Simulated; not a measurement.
## Simulated STM of Ni(110)-(1x3)-Cu surface alloy

Wanted: filled- and empty-state images of Ni(110)-(1x3)-Cu surface alloy.

Main program and level: unnamed code; plane-wave DFT, PBE, built-in PAW, in the first sound run; inputs show where later runs differ.

## (1) The structure

The cell holds 15 atoms: 14 Ni and 1 Cu. Its edges and angles: a = 10.560 Å, b = 2.489 Å, c = 22.406 Å, α = 90.0°, β = 90.0°, γ = 90.0°. Vacuum lies along c.

## (2) Relaxation

The structure is relaxed first, because levels and dipoles at a surface follow the positions of the outer atoms.

Contents of input.yaml:

```yaml
crystal:
  lattice:
    - [10.56, 0.0, 0.0]
    - [0.0, 2.4890158698, 0.0]
    - [0.0, 0.0, 22.4060317396]
  atoms:
    - { symbol: Ni, position: [0.0, 0.0, 0.3793621333], spin: 0.7 }
    - { symbol: Ni, position: [0.33333333, 0.0, 0.3793621333], spin: 0.7 }
    - { symbol: Ni, position: [0.66666667, 0.0, 0.3793621333], spin: 0.7 }
    - { symbol: Ni, position: [0.16666667, 0.5, 0.4349055669], spin: 0.7 }
    - { symbol: Ni, position: [0.5, 0.5, 0.4349055669], spin: 0.7 }
    - { symbol: Ni, position: [0.83333333, 0.5, 0.4349055669], spin: 0.7 }
    - { symbol: Ni, position: [0.0, 0.0, 0.4904490004], spin: 0.7 }
    - { symbol: Ni, position: [0.33333333, 0.0, 0.4904490004], spin: 0.7 }
    - { symbol: Ni, position: [0.66666667, 0.0, 0.4904490004], spin: 0.7 }
    - { symbol: Ni, position: [0.16666667, 0.5, 0.545992434], spin: 0.7 }
    - { symbol: Ni, position: [0.5, 0.5, 0.545992434], spin: 0.7 }
    - { symbol: Ni, position: [0.83333333, 0.5, 0.545992434], spin: 0.7 }
    - { symbol: Ni, position: [0.0, 0.0, 0.6015358675], spin: 0.7 }
    - { symbol: Ni, position: [0.33333333, 0.0, 0.6015358675], spin: 0.7 }
    - { symbol: Cu, position: [0.66666667, 0.0, 0.6206378667] }
magnetization:
  spin_polarized: true
kpoints:
  mp_grid: { grid: [3, 11, 1] }
hamiltonian:
  xc: pbe
scf:
  occupations: { method: fermi_dirac, width: 0.1 }
  convergence: { dr2_threshold: 1.0e-08 }
efield:
  axis: 3
  dipole_correction: true
  ramp_position: 0.97
  ramp_width: 0.06
relax:
  f_tol: 0.015
  max_steps: 90
  constraints: [{ sites: [0, 1, 2, 3, 4, 5] }]
output:
  write_potential: true
  write_density: true
  volumetric_format: npy
```

Started as:

```console
> dft run input.yaml --threads 8 --pin off --max-ram 12288MiB --backend cpu --events-out ev --progress --plain --runs-dir out
```

Numbers of over 12 decimals in the logs are rounded to 6 here.

Output:

```text
Engine: dft, aarch64-unknown-linux-gnu
Pseudopotentials: kind: paw
Pseudopotential: Ni, paw, valence charge 18, recommended cutoff 420 eV (normal), Ni.paw
Pseudopotential: Cu, paw, valence charge 19, recommended cutoff 420 eV (normal), Cu.paw
Functional definition: PBE
  parameter kappa = 0.804
  parameter beta = 0.066725
  exchange = pbe_x(kappa = kappa, mu = beta*pi^2/3)
  correlation = pbe_c(beta = beta)
Crystal: 15 atoms, lattice volume = 588.920 Å³
Basis set: ecut = 420 eV, 11497 PW (Γ), exchange–correlation on 144×36×300 points (8 copies of the dense FFT grid, shifted against one another)
Bands: 169, of which v1, the nominal top of the filled ones, is band 136 counted from 1 (135 counted from 0)
Symmetry: 4 space group operations
k-points: 12 of 33
Non-local potential: Ni, projectors of the file, l = 0: 3, l = 1: 2, l = 2: 3, l = 3: 1
Non-local potential: Cu, projectors of the file, l = 0: 3, l = 1: 2, l = 2: 3, l = 3: 1
PAW form: soft (Blöchl's): semilocal exchange-correlation on the pseudo side does not see the compensation charge
PAW one-centre angular grid: Ni, 590 points (default); XC on 64 Gauss nodes
PAW one-centre angular grid: Cu, 590 points (default); XC on 64 Gauss nodes
Initial density: superposition of atomic densities (neutral atoms: chi_scale 0, normalization atom)
Starting moments: Σ|m| = 9.8 μB on 14 of 15 sites
Initial wavefunctions: pseudopotential atomic-orbital guess
Functional: x = pbe(κ = 0.804, μ = 0.219515), c = pbe(β = 0.066725)
SCF iter   1: F=—  HF=-88358.008297 eV  |F-HF|=—  |Δ(HF+E_count)|=         —  Δρ=1.40e-1 (↑1.36e-1 ↓1.40e-1)  dr2=7.47e2  dr2_m=1.75e-1  M=8.506 μB ∫|m|=9.010 μB  β_m=1.00  ethr=3.10e-3  p=0.000 e·Å  D=9.28e-8 V/Å  ΔV_dip=-0.00 eV  dr2_dipole=6.07e1  V_vac-E_F(+/−)=5.92/5.92 eV  ⟨swp⟩=12.2  Hψ=22944  notcnv=0  defer=123
Mixer restart at iter 1: flushing history
efield: sawtooth ramp at fractional position 0.9700 (set: `efield.ramp_position`, or a place that a band, a saddle search or an elastic batch's reference lends), width 0.0600; the density the first Hamiltonian is built on has a dipole p = 0.000 e·Å; the dipole correction subtracts the counter field D = 9.28e-8 V/Å, which shifts the + side's vacuum level by -0.00 eV against the − side's; the planar-averaged density in the ramp window peaks in size at 3.2e-6 e/Å³
preconditioner: auto → LDOS  [metal: Δε(μ)=0.002 eV  Ē_g=6.472 eV  σ=0.100 eV  W_gap=0.01  n_scr=108 (ndim 8)  ℏωp=18.8 eV  f_vac=0.636  D(μ)=34.06/eV (n_scr^D=350)]
spin=Collinear: LDOS preconditioning applied to the charge; magnetization (m = ρ↑ − ρ↓) channel mixes plain (no charge-response kernel on spin).
SCF iter   2: F=—  HF=-88358.790053 eV  |F-HF|=—  |Δ(HF+E_count)|=   7.82e-1  Δρ=6.14e-2 (↑5.91e-2 ↓6.14e-2)  dr2=1.40e2  dr2_m=2.54e-1  M=9.284 μB ∫|m|=10.165 μB  β_m=0.34  ethr=3.10e-3  p=-0.004 e·Å  D=-1.12e-3 V/Å  ΔV_dip=0.02 eV  dr2_dipole=1.13e1  V_vac-E_F(+/−)=5.59/5.56 eV  ⟨swp⟩=3.1  Hψ=7367  notcnv=0  defer=312
density mixer auto → msr1: a metal under ldos (density of states about μ 4.08 of a free-electron gas's, 108 screened modes)
SCF iter   3: F=—  HF=-88367.490097 eV  |F-HF|=—  |Δ(HF+E_count)|=    8.70e0  Δρ=4.41e-2 (↑2.74e-2 ↓4.41e-2)  dr2=4.86e1  dr2_m=6.13e-1  M=9.972 μB ∫|m|=11.072 μB  β_m=0.34  ethr=3.10e-3  p=-0.003 e·Å  D=-8.62e-4 V/Å  ΔV_dip=0.02 eV  dr2_dipole=4.32e0  V_vac-E_F(+/−)=4.99/4.97 eV  ⟨swp⟩=2.7  Hψ=6831  notcnv=0  defer=352
SCF iter   4: F=—  HF=-88371.358365 eV  |F-HF|=—  |Δ(HF+E_count)|=    3.87e0  Δρ=1.86e-2 (↑1.86e-2 ↓1.70e-2)  dr2=1.12e1  dr2_m=8.43e-2  M=9.866 μB ∫|m|=11.190 μB  β_m=0.41  ethr=3.10e-3  p=0.003 e·Å  D=9.02e-4 V/Å  ΔV_dip=-0.02 eV  dr2_dipole=9.66e-1  V_vac-E_F(+/−)=4.60/4.63 eV  ⟨swp⟩=2.1  Hψ=4932  notcnv=0  defer=345
SCF iter   5: F=—  HF=-88373.465902 eV  |F-HF|=—  |Δ(HF+E_count)|=    2.11e0  Δρ=1.55e-2 (↑1.55e-2 ↓5.31e-3)  dr2=3.45e0  dr2_m=1.95e-1  M=9.670 μB ∫|m|=11.119 μB  β_m=0.71  ethr=3.10e-3  p=0.002 e·Å  D=4.67e-4 V/Å  ΔV_dip=-0.01 eV  dr2_dipole=2.70e-1  V_vac-E_F(+/−)=4.45/4.47 eV  ⟨swp⟩=2.0  Hψ=4645  notcnv=0  defer=349
SCF iter   6: F=—  HF=-88373.899364 eV  |F-HF|=—  |Δ(HF+E_count)|=   4.33e-1  Δρ=1.05e-2 (↑1.05e-2 ↓3.68e-3)  dr2=1.48e0  dr2_m=8.19e-2  M=9.602 μB ∫|m|=10.986 μB  β_m=0.72  ethr=1.27e-3  p=-0.003 e·Å  D=-7.81e-4 V/Å  ΔV_dip=0.02 eV  dr2_dipole=1.08e-1  V_vac-E_F(+/−)=4.48/4.47 eV  ⟨swp⟩=2.2  Hψ=4666  notcnv=0  defer=370
SCF iter   7: F=—  HF=-88373.928732 eV  |F-HF|=—  |Δ(HF+E_count)|=         —  Δρ=5.07e-3 (↑5.07e-3 ↓2.89e-3)  dr2=5.90e-1  dr2_m=2.34e-2  M=9.610 μB ∫|m|=10.942 μB  β_m=0.72  ethr=5.48e-4  p=-0.008 e·Å  D=-2.59e-3 V/Å  ΔV_dip=0.06 eV  dr2_dipole=7.01e-2  V_vac-E_F(+/−)=4.53/4.47 eV  ⟨swp⟩=2.3  Hψ=5400  notcnv=0  defer=370
SCF iter   8: F=—  HF=-88373.935411 eV  |F-HF|=—  |Δ(HF+E_count)|=   6.68e-3  Δρ=5.91e-3 (↑5.91e-3 ↓4.89e-3)  dr2=6.97e-1  dr2_m=2.61e-3  M=9.603 μB ∫|m|=10.910 μB  β_m=0.52  ethr=2.18e-4  p=0.002 e·Å  D=5.96e-4 V/Å  ΔV_dip=-0.01 eV  dr2_dipole=3.01e-2  V_vac-E_F(+/−)=4.47/4.48 eV  ⟨swp⟩=2.0  Hψ=6003  notcnv=0  defer=370
SCF iter   9: F=—  HF=-88373.906138 eV  |F-HF|=—  |Δ(HF+E_count)|=   2.93e-2  Δρ=3.93e-3 (↑3.93e-3 ↓2.46e-3)  dr2=4.05e-1  dr2_m=3.66e-3  M=9.595 μB ∫|m|=10.914 μB  β_m=0.76  ethr=2.18e-4  p=-0.004 e·Å  D=-1.29e-3 V/Å  ΔV_dip=0.03 eV  dr2_dipole=4.10e-2  V_vac-E_F(+/−)=4.50/4.47 eV  ⟨swp⟩=1.9  Hψ=4915  notcnv=0  defer=379
SCF iter  10: F=—  HF=-88373.903838 eV  |F-HF|=—  |Δ(HF+E_count)|=   2.30e-3  Δρ=3.24e-3 (↑3.24e-3 ↓2.47e-3)  dr2=3.03e-1  dr2_m=1.29e-3  M=9.597 μB ∫|m|=10.916 μB  β_m=0.29  ethr=1.49e-4  p=-0.002 e·Å  D=-7.27e-4 V/Å  ΔV_dip=0.02 eV  dr2_dipole=2.69e-2  V_vac-E_F(+/−)=4.50/4.48 eV  ⟨swp⟩=1.2  Hψ=4381  notcnv=0  defer=383
SCF iter  11: F=—  HF=-88373.883418 eV  |F-HF|=—  |Δ(HF+E_count)|=   2.04e-2  Δρ=2.25e-3 (↑2.25e-3 ↓1.64e-3)  dr2=1.35e-1  dr2_m=1.58e-3  M=9.574 μB ∫|m|=10.907 μB  β_m=0.64  ethr=1.12e-4  p=-0.001 e·Å  D=-2.69e-4 V/Å  ΔV_dip=0.01 eV  dr2_dipole=1.19e-2  V_vac-E_F(+/−)=4.46/4.45 eV  ⟨swp⟩=1.6  Hψ=4155  notcnv=0  defer=384
SCF iter  12: F=—  HF=-88373.884942 eV  |F-HF|=—  |Δ(HF+E_count)|=   1.52e-3  Δρ=1.90e-3 (↑1.10e-3 ↓1.90e-3)  dr2=7.65e-2  dr2_m=1.60e-3  M=9.585 μB ∫|m|=10.904 μB  β_m=0.68  ethr=4.99e-5  p=-0.000 e·Å  D=-5.96e-5 V/Å  ΔV_dip=0.00 eV  dr2_dipole=6.54e-3  V_vac-E_F(+/−)=4.49/4.49 eV  ⟨swp⟩=1.6  Hψ=4339  notcnv=0  defer=377
[...]
SCF iter   7: F=—  HF=-88374.322134 eV  |F-HF|=—  |Δ(HF+E_count)|=   9.67e-6  Δρ=1.83e-5 (↑1.83e-5 ↓1.82e-5)  dr2=4.81e-6  dr2_m=5.45e-7  M=9.489 μB ∫|m|=10.769 μB  β_m=0.71  ethr=1.54e-9  p=-0.011 e·Å  D=-3.36e-3 V/Å  ΔV_dip=0.08 eV  dr2_dipole=6.29e-7  V_vac-E_F(+/−)=4.58/4.50 eV  ⟨swp⟩=2.0  Hψ=6956  notcnv=0  defer=393
SCF iter   8: F=—  HF=-88374.322134 eV  |F-HF|=—  |Δ(HF+E_count)|=   3.51e-8  Δρ=1.15e-5 (↑1.15e-5 ↓9.94e-6)  dr2=1.31e-6  dr2_m=1.70e-7  M=9.488 μB ∫|m|=10.768 μB  β_m=0.65  ethr=1.54e-9  p=-0.011 e·Å  D=-3.40e-3 V/Å  ΔV_dip=0.08 eV  dr2_dipole=4.69e-8  V_vac-E_F(+/−)=4.58/4.50 eV  ⟨swp⟩=2.0  Hψ=7080  notcnv=0  defer=393
SCF iter   9: F=—  HF=-88374.322134 eV  |F-HF|=—  |Δ(HF+E_count)|=   2.87e-7  Δρ=3.57e-6 (↑3.57e-6 ↓3.10e-6)  dr2=9.91e-8  dr2_m=2.81e-8  M=9.488 μB ∫|m|=10.767 μB  β_m=0.66  ethr=4.82e-10  p=-0.011 e·Å  D=-3.39e-3 V/Å  ΔV_dip=0.08 eV  dr2_dipole=9.13e-10  V_vac-E_F(+/−)=4.58/4.50 eV  ⟨swp⟩=2.0  Hψ=7199  notcnv=0  defer=393
SCF iter  10: F=—  HF=-88374.322135 eV  |F-HF|=—  |Δ(HF+E_count)|=   3.80e-7  Δρ=1.98e-6 (↑1.85e-6 ↓1.98e-6)  dr2=4.21e-8  dr2_m=6.13e-9  M=9.488 μB ∫|m|=10.767 μB  β_m=0.64  ethr=3.66e-11  p=-0.011 e·Å  D=-3.39e-3 V/Å  ΔV_dip=0.08 eV  dr2_dipole=3.78e-10  V_vac-E_F(+/−)=4.58/4.50 eV  ⟨swp⟩=3.0  Hψ=8729  notcnv=0  defer=393
SCF iter  11: F=—  HF=-88374.322135 eV  |F-HF|=—  |Δ(HF+E_count)|=   8.19e-8  Δρ=1.06e-6 (↑6.91e-7 ↓1.06e-6)  dr2=8.37e-9  dr2_m=1.60e-9  M=9.488 μB ∫|m|=10.767 μB  β_m=0.62  ethr=1.55e-11  p=-0.011 e·Å  D=-3.39e-3 V/Å  ΔV_dip=0.08 eV  dr2_dipole=9.64e-12  V_vac-E_F(+/−)=4.58/4.50 eV  ⟨swp⟩=2.0  Hψ=6985  notcnv=0  defer=393
SCF iter  12: F=—  HF=-88374.322135 eV  |F-HF|=—  |Δ(HF+E_count)|=   2.70e-8  Δρ=1.13e-6 (↑3.24e-7 ↓1.13e-6)  dr2=1.06e-8  dr2_m=2.04e-9  M=9.488 μB ∫|m|=10.767 μB  β_m=0.67  ethr=3.09e-12  p=-0.011 e·Å  D=-3.39e-3 V/Å  ΔV_dip=0.08 eV  dr2_dipole=4.72e-10  V_vac-E_F(+/−)=4.58/4.50 eV  ⟨swp⟩=2.2  Hψ=7415  notcnv=0  defer=393
SCF iter  13: F=-88374.322135 eV  HF=-88374.322135 eV  |F-HF|=6.71e-9  |Δ(HF+E_count)|=   6.65e-9  Δρ=1.02e-6 (↑3.93e-7 ↓1.02e-6)  dr2=8.21e-9  dr2_m=7.79e-10  M=9.488 μB ∫|m|=10.767 μB  ethr=3.09e-12  p=-0.011 e·Å  D=-3.39e-3 V/Å  ΔV_dip=0.08 eV  dr2_dipole=5.34e-11  V_vac-E_F(+/−)=4.58/4.50 eV  ⟨swp⟩=6.3  Hψ=25332  notcnv=0
SCF 6 converged in 13 iterations: F = -88374.322135 eV  dr2 = 8.21e-9
relax step   6: F+E_penalty+E_count = -88374.32213471 eV  Δ(F+E_penalty+E_count) = -1.698e-3 eV  max|allowed force component| = 4.544e-3 eV/Å  Δτ_max = 0.0254 Å  (13 SCF iters, accepted)
NSCF: frozen V_eff on 12 k-points
the band table was solved once a step of the walk had ended and its energy, with any forces and stress, was formed, with the checks that follow a solve (19442 applications of the Hamiltonian). They found nothing against the state; the energy, forces and stress were not computed again (output.eigenvalues in the input reference)
WARN: The output density's exchange-correlation potential varies sharply where the density is thin. Do not read a vacuum level from v_tot or v_xc, or from such a field of the output density. On a cell that repeats whose density bears no net charge and no dipole along the vacuum's axis use v_es (v_loc + v_h of the components); under efield.dipole_correction with no amplitude use v_es + v_field, which holds any externa [...]
SCF converged after 13 iterations
Magnetization: 9.4878 μB (140.2439 up, 130.7561 down)
Absolute magnetization: 10.7771 μB (∫|ρ↑−ρ↓|, with the PAW one-centre terms)
Spin contamination: 0.1480 ħ² per cell (⟨S²⟩ above its minimum at these occupations)
Per-site moments (μB) at R_I (Å): [(0.793865, 1.013699), (0.793865, 1.013699), (0.815668, 1.011039), (0.679770, 1.020203), (0.673459, 1.018969), (0.673459, 1.018969), (0.705856, 0.992240), (0.705856, 0.992240), (0.662302, 1.011039), (0.673515, 0.998473), (0.568837, 0.998155), (0.568837, 0.998155), (0.793649, 0.992240), (0.793649, 0.992240), (0.024309, 1.019556)]
Free energy (F): -88374.322135 eV
Harris-Foulkes:  -88374.322135 eV  (|F-HF|=6.71e-9)
Internal energy: -88373.464045 eV  (E = F + TS)
E sigma→0 (E₀):  -88373.893090 eV
Entropy (-TS):   -0.858090 eV (-57.206 meV/atom)
Fermi energy:    1.806619 eV
Dipole field:    D = -0.003396 V/Å  (p = -0.011052 e·Å, saw-weighted, corrected)
Work function:   Φ+ = 4.5768 eV   Φ− = 4.5007 eV
Levels:          The Fermi level and band energies are counted from a zero that moves with the ramp; work functions are not
--- Per-component energies (eV) ---
  E_band       = -8682.891895
  E_kinetic    = 4240.051728
  E_local      = -552754.845272  (includes V_loc(G=0)·N_el)
  E_nonlocal   = 9322.835622
  E_hartree    = 269995.272818
  E_xc         = -1260.950473
  E_vxc        = -1624.611600  (∫ρ·V_xc dr)
  E_paw        = -24507.260162  (= ΣΔE_a)
  E_vpaw       = -7856.689952  (= ΣTr[D̂ρ^β])
  E_aug_tail   = 0.007651  (compensation charges beyond the density's cutoff)
  E_efield     = 0.000019  (sawtooth field / dipole correction)
  E_vefield    = -0.204594  (∫n·V_field dr)
  E_ewald      = 206591.424024
  E_smearing   = -0.858090  (= −TS)
  E_closure    = -0.000000  (closes the sum)
  Σ components = -88374.322135   (vs F -88374.322135, Δ=0.00e0)
--- Forces (eV/Å), atoms counted from 1 ---
  atom   1  Ni    -0.00129156     0.00000000     0.58741841
  atom   2  Ni     0.00129156     0.00000000     0.58741841
  atom   3  Ni     0.00000000     0.00000000     0.57434314
  atom   4  Ni     0.00000000     0.00000000    -0.56697210
  atom   5  Ni    -0.00894985     0.00000000    -0.58869843
  atom   6  Ni     0.00894985     0.00000000    -0.58869843
  atom   7  Ni     0.00172283     0.00000000    -0.00182350
  atom   8  Ni    -0.00172283     0.00000000    -0.00182350
  atom   9  Ni     0.00000000     0.00000000     0.00343406
  atom  10  Ni     0.00000000     0.00000000     0.00454392
  atom  11  Ni    -0.00296318     0.00000000    -0.00279426
  atom  12  Ni     0.00296318     0.00000000    -0.00279426
  atom  13  Ni    -0.00284558     0.00000000    -0.00141317
  atom  14  Ni     0.00284558     0.00000000    -0.00141317
  atom  15  Cu     0.00000000     0.00000000    -0.00071632
  max |Σ_I F_I| component: 1.08e-5 eV/Å
--- Band table (eV; the first three rows and the last of 24) ---
  k-point 0 ↑: bands = [... 132 lower, 1.0858, 1.0914, 1.0979, 1.1674, 1.1692, 1.2121, 1.2161, 1.2588, ... 29 higher]
  k-point 1 ↑: bands = [... 132 lower, 1.0794, 1.1105, 1.1219, 1.1331, 1.1362, 1.1685, 1.1711, 1.1891, ... 29 higher]
  k-point 2 ↑: bands = [... 132 lower, 0.9979, 1.0535, 1.0547, 1.0811, 1.0921, 1.1143, 1.3202, 1.4458, ... 29 higher]
  k-point 11 ↓: bands = [... 132 lower, 2.0895, 2.1709, 2.1826, 2.6149, 2.7202, 2.8242, 3.1982, 3.3401, ... 29 higher]
--- Relaxed structure (6 steps of the walk, 5 accepted, 0 SCFs on fresh bases) ---
  F+E_penalty+E_count = -88374.32213471 eV   max|allowed force component| = 4.544e-3 eV/Å
  atoms:
    - { symbol: Ni, position: [1.6666666713405221e-9, 0.0, 0.3793621333] }
    - { symbol: Ni, position: [0.333333, 0.0, 0.3793621333] }
    - { symbol: Ni, position: [0.666667, 0.0, 0.3793621333] }
    - { symbol: Ni, position: [0.166667, 0.500000, 0.434906] }
    - { symbol: Ni, position: [0.500000, 0.500000, 0.434906] }
    - { symbol: Ni, position: [0.833333, 0.500000, 0.434906] }
    - { symbol: Ni, position: [2.2080620134441193e-5, 0.0, 0.489040] }
    - { symbol: Ni, position: [0.333311, 0.0, 0.489040] }
    - { symbol: Ni, position: [0.666667, 0.0, 0.488752] }
    - { symbol: Ni, position: [0.166667, 0.500000, 0.547740] }
    - { symbol: Ni, position: [0.500108, 0.500000, 0.546920] }
    - { symbol: Ni, position: [0.833225, 0.500000, 0.546920] }
    - { symbol: Ni, position: [-0.00064721, 0.0, 0.596396] }
    - { symbol: Ni, position: [0.333981, 0.0, 0.596396] }
    - { symbol: Cu, position: [0.666667, 0.0, 0.600971] }
```

Wall time 8.3 min (8 threads of Arm Neoverse V2, shared host); peak memory 4.4 GiB; 64 min of CPU time.

Step by step:

```csv
step,energy less that of the first step (eV),largest force component (eV/Å)
1,0.0000,1.2738
2,-0.2794,0.8753
3,-0.4310,0.1970
4,-0.4303,0.2874
5,-0.4395,0.0531
6,-0.4412,0.0045
```

Relaxation step 4 was tried and not accepted.

Forces are held to the 4 operations that the run works with; a distortion that breaks them can't arise in this run.

The atoms that moved most (Å):

```csv
atom,dx,dy,dz,length
Cu15,0.000,0.000,-0.441,0.441
Ni14,0.007,0.000,-0.115,0.115
Ni13,-0.007,0.000,-0.115,0.115
Ni10,0.000,0.000,0.039,0.039
Ni9,0.000,0.000,-0.038,0.038
Ni7,0.000,0.000,-0.032,0.032
Ni8,0.000,0.000,-0.032,0.032
Ni11,0.001,0.000,0.021,0.021
```

Numbers from this step:

```
energy at zero smearing        : -88373.8931 eV
total moment                   : 9.488 μB
work function, upper face      : 4.577 eV
work function, lower face      : 4.501 eV
dipole along the normal        : -0.01105 e·Å
step between the vacuum levels : 0.07609 eV
```

Site moment by atom:

```csv
atom,site moment (μB)
Ni1,0.794
Ni2,0.794
Ni3,0.816
Ni4,0.680
Ni5,0.673
Ni6,0.673
Ni7,0.706
Ni8,0.706
Ni9,0.662
Ni10,0.674
Ni11,0.569
Ni12,0.569
Ni13,0.794
Ni14,0.794
Cu15,0.024
```

The relaxation took 6 steps and lowered the energy by 0.44 eV; the largest force on the free atoms ends at 0.0045 eV/Å.

The work function of the upper face is 4.58 eV.

[end of part 1 of 5]

[Logs are printed without paths, hosts, clocks, repeated set-up lines and the standing remarks that a program may print on its own settings, such as how far it seeks lower states.]

[Hosts, paths, dates, database ids (printed as entryN), source tags and the programs' standing remarks are cut or masked in the printed files.]
